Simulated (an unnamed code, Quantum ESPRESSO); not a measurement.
# 1T-TiSe2, layer by layer, part 7 of 8

What does each added layer of 1T-TiSe2 bring in screening, and what does it do to the gap?

Quantum ESPRESSO 7.5; plane-wave DFT, PBE, GBRV ultrasoft pseudopotentials; geometry by the unnamed code with PAW datasets.

So far. Step 14 (Band structure, 2 layers: no field): By band count these two levels touch or overlap: there is no gap, and they are no band edges. Step 17 (Ground state, 3 layers: no field): By band count these two levels touch or overlap: there is no gap, and they are no band edges.

## 19. SCF with pw.x, 3 layers: field 0.1 V/Å

The input, n3.f1.in:

```
&control
  prefix = 'n3.f1'
  outdir = './out'
  pseudo_dir = './pseudo'
  calculation = 'scf'
  tprnfor = .true.
  tefield = .true.
  dipfield = .true.
/
&system
  ibrav = 0
  nat = 9
  ntyp = 2
  ecutwfc = 40
  ecutrho = 200
  occupations = 'smearing'
  smearing = 'fd'
  degauss = 0.004
  edir = 3
  emaxpos = 0.97
  eopreg = 0.04
  eamp = 0.00194469
  nbnd = 40
/
&electrons
  conv_thr = 1e-09
  mixing_beta = 0.4
  electron_maxstep = 120
  mixing_mode = 'plain'
  startingpot = 'file'
/
ATOMIC_SPECIES
  Se  78.9710  se_pbe_v1.uspp.F.UPF
  Ti  47.8670  ti_pbe_v1.4.uspp.F.UPF
CELL_PARAMETERS angstrom
  3.47793718848973 -0.00000000000000 -0.00000000000000
  -1.73896859424487 3.01198195799874 -0.00000000000000
  -0.00000000000000 -0.00000000000000 33.81481277360000
ATOMIC_POSITIONS crystal
  Se  0.666666666667 0.333333333333 0.278669876976
  Ti  0.000000000000 -0.000000000000 0.325206807024
  Se  0.333333333333 0.666666666667 0.371114972306
  Se  0.666666666667 0.333333333333 0.453960684005
  Ti  -0.000000000000 -0.000000000000 0.499999819884
  Se  0.333333333333 0.666666666667 0.546038736130
  Se  0.666666666667 0.333333333333 0.628885260473
  Ti  -0.000000000000 0.000000000000 0.674793343124
  Se  0.333333333333 0.666666666667 0.721330500078
K_POINTS automatic
  12 12 1 0 0 0
```

Started as:

```sh
> cp -r out/n3.f0.save out/n3.f1.save
> OMP_NUM_THREADS=1 mpirun -n 8 pw.x -nk 8 -in n3.f1.in > n3.f1.out
```

What it wrote:

```text
[banner, memory and clock lines left out]
Program PWSCF v.7.5 starts
[...]
number of electrons       =        72.00
     number of Kohn-Sham states=           40
     kinetic-energy cutoff     =      40.0000  Ry
     charge density cutoff     =     200.0000  Ry
[...]
number of k points=    74  Fermi-Dirac smearing, width (Ry)=  0.0040
[...]
Dense  grid:   114245 G-vectors     FFT dimensions: (  30,  30, 288)
[...]
The initial density is read from file :
[...]
negative rho (up, down):  7.976E-03 0.000E+00
[...]
Starting wfcs are   54 randomized atomic wfcs
[...]
negative rho (up, down):  7.879E-03 0.000E+00
[...]
estimated scf accuracy    <       3.04219861 Ry
[...]
negative rho (up, down):  5.782E-03 0.000E+00
[...]
estimated scf accuracy    <    6903.03463674 Ry
[...]
negative rho (up, down):  5.811E-03 0.000E+00
[...]
estimated scf accuracy    <     317.41470131 Ry
[...]
negative rho (up, down):  5.885E-03 0.000E+00
[...]
estimated scf accuracy    <      17.03084569 Ry
[...]
negative rho (up, down):  5.969E-03 0.000E+00
[...]
estimated scf accuracy    <       4.02597694 Ry
[...]
negative rho (up, down):  6.073E-03 0.000E+00
[...]
estimated scf accuracy    <       3.11910279 Ry
[...]
negative rho (up, down):  6.167E-03 0.000E+00
[...]
estimated scf accuracy    <       1.83898750 Ry
[...]
negative rho (up, down):  6.226E-03 0.000E+00
[...]
estimated scf accuracy    <       0.33484334 Ry
[...]
negative rho (up, down):  6.137E-03 0.000E+00
[...]
estimated scf accuracy    <       1.80628355 Ry
[...]
negative rho (up, down):  6.128E-03 0.000E+00
[...]
estimated scf accuracy    <       0.92849954 Ry
[...]
negative rho (up, down):  6.368E-03 0.000E+00
[...]
estimated scf accuracy    <       0.72812100 Ry
[...]
negative rho (up, down):  6.284E-03 0.000E+00
[...]
estimated scf accuracy    <       1.64170680 Ry
[...]
negative rho (up, down):  6.897E-03 0.000E+00
[...]
estimated scf accuracy    <       0.46487436 Ry
[...]
negative rho (up, down):  7.296E-03 0.000E+00
[...]
estimated scf accuracy    <       0.68884408 Ry
[...]
negative rho (up, down):  7.347E-03 0.000E+00
[...]
estimated scf accuracy    <       0.48852507 Ry
[...]
negative rho (up, down):  7.519E-03 0.000E+00
[...]
estimated scf accuracy    <       0.49924868 Ry
[...]
negative rho (up, down):  8.939E-03 0.000E+00
[...]
estimated scf accuracy    <       0.57651108 Ry
[...]
negative rho (up, down):  1.038E-02 0.000E+00
[...]
estimated scf accuracy    <       0.07212770 Ry
[...]
negative rho (up, down):  9.287E-03 0.000E+00
[...]
estimated scf accuracy    <       0.01234181 Ry
[...]
negative rho (up, down):  8.128E-03 0.000E+00
[...]
estimated scf accuracy    <       0.00216967 Ry
[...]
negative rho (up, down):  8.101E-03 0.000E+00
[...]
estimated scf accuracy    <       0.00053937 Ry
[...]
negative rho (up, down):  7.890E-03 0.000E+00
[...]
estimated scf accuracy    <       0.00065485 Ry
[...]
negative rho (up, down):  7.928E-03 0.000E+00
[...]
estimated scf accuracy    <       0.00002464 Ry
[...]
negative rho (up, down):  7.940E-03 0.000E+00
[...]
estimated scf accuracy    <       0.00003910 Ry
[...]
negative rho (up, down):  7.999E-03 0.000E+00
[...]
estimated scf accuracy    <       0.00002159 Ry
[...]
negative rho (up, down):  8.004E-03 0.000E+00
[...]
estimated scf accuracy    <       0.00000308 Ry
[...]
negative rho (up, down):  7.985E-03 0.000E+00
[...]
estimated scf accuracy    <       0.00000515 Ry
[...]
negative rho (up, down):  7.969E-03 0.000E+00
[...]
estimated scf accuracy    <       0.00000110 Ry
[...]
negative rho (up, down):  7.976E-03 0.000E+00
[...]
estimated scf accuracy    <       0.00000035 Ry
[...]
negative rho (up, down):  7.977E-03 0.000E+00
[...]
estimated scf accuracy    <       0.00000005 Ry
[...]
negative rho (up, down):  7.975E-03 0.000E+00
[...]
estimated scf accuracy    <       0.00000005 Ry
[...]
negative rho (up, down):  7.975E-03 0.000E+00
[...]
estimated scf accuracy    <       0.00000002 Ry
[...]
negative rho (up, down):  7.974E-03 0.000E+00
[...]
estimated scf accuracy    <          4.5E-09 Ry
[...]
negative rho (up, down):  7.975E-03 0.000E+00
[...]
estimated scf accuracy    <          5.4E-09 Ry
[...]
negative rho (up, down):  7.975E-03 0.000E+00
[...]
estimated scf accuracy    <          1.4E-09 Ry
[...]
negative rho (up, down):  7.975E-03 0.000E+00
[...]
Computed dipole along edir(3) :
        Dipole                0.1873 Ry au,          0.4760 Debye
        Dipole field          0.0010 Ry au,
        E field amplitude [Ha a.u.]:  1.9447E-03
        Potential amp.        0.1178 Ry
        Total length         61.3447 bohr
[...]
the Fermi energy is     1.9351 ev
!    total energy              =    -620.09856933 Ry
     estimated scf accuracy    <          5.2E-11 Ry
     smearing contrib. (-TS)   =      -0.00179622 Ry
     internal energy E=F+TS    =    -620.09677311 Ry
[...]
one-electron contribution =   -4669.64779416 Ry
     hartree contribution      =    2344.01224828 Ry
     xc contribution           =    -232.53385355 Ry
     ewald contribution        =    1938.07317031 Ry
     electric field correction =      -0.00054399 Ry
     convergence has been achieved in  36 iterations
     negative rho (up, down):  7.975E-03 0.000E+00
[...]
Total force =     0.008358     Total SCF correction =     0.000017
[...]
```

Read from the output:

- free energy: -8436.8708 eV
- energy at zero smearing: -8436.8586 eV
- Fermi energy: 1.935 eV
- dipole along the normal: 0.09910 e·Å
- valence top, on the run's zero: 2.493 eV
- conduction bottom, on the run's zero: 1.785 eV

By band count these two levels touch or overlap: there is no gap, and they are no band edges.

## 20. Potential by pp.x, 3 layers

The input, n3.f1.pot.in:

```
&inputpp
  prefix = 'n3.f1'
  outdir = './out'
  filplot = 'n3.f1.pot.dat'
  plot_num = 11
/
```

Started as:

```sh
> OMP_NUM_THREADS=1 mpirun -n 8 pp.x -in n3.f1.pot.in > n3.f1.pot.out
```

Read from the output:

| Item | Value |
| --- | --- |
| slope of the potential above | 0.1000 eV/Å |
| upper vacuum line continued to the top atoms, over the Fermi level | 5.246 eV |
| slope of the potential below | 0.09997 eV/Å |
| lower vacuum line continued to the bottom atoms, over the Fermi level | 5.461 eV |

The slope in the vacuum is 0.100 eV/Å for an applied 0.10 V/Å, as it should be.

[end of part 7 of 8]

[Logs are printed without paths, hosts, clocks, repeated set-up lines and the standing remarks that a program may print on its own settings, such as how far it seeks lower states.]

[Hosts, paths, dates, database ids (printed as entryN), source tags and the programs' standing remarks are cut or masked in the printed files.]

[Maps of the electrostatic potential energy from the unnamed code leave out the sawtooth potential of an applied field or a dipole correction, so their vacuum need not be flat; planar profiles and work functions include it.]
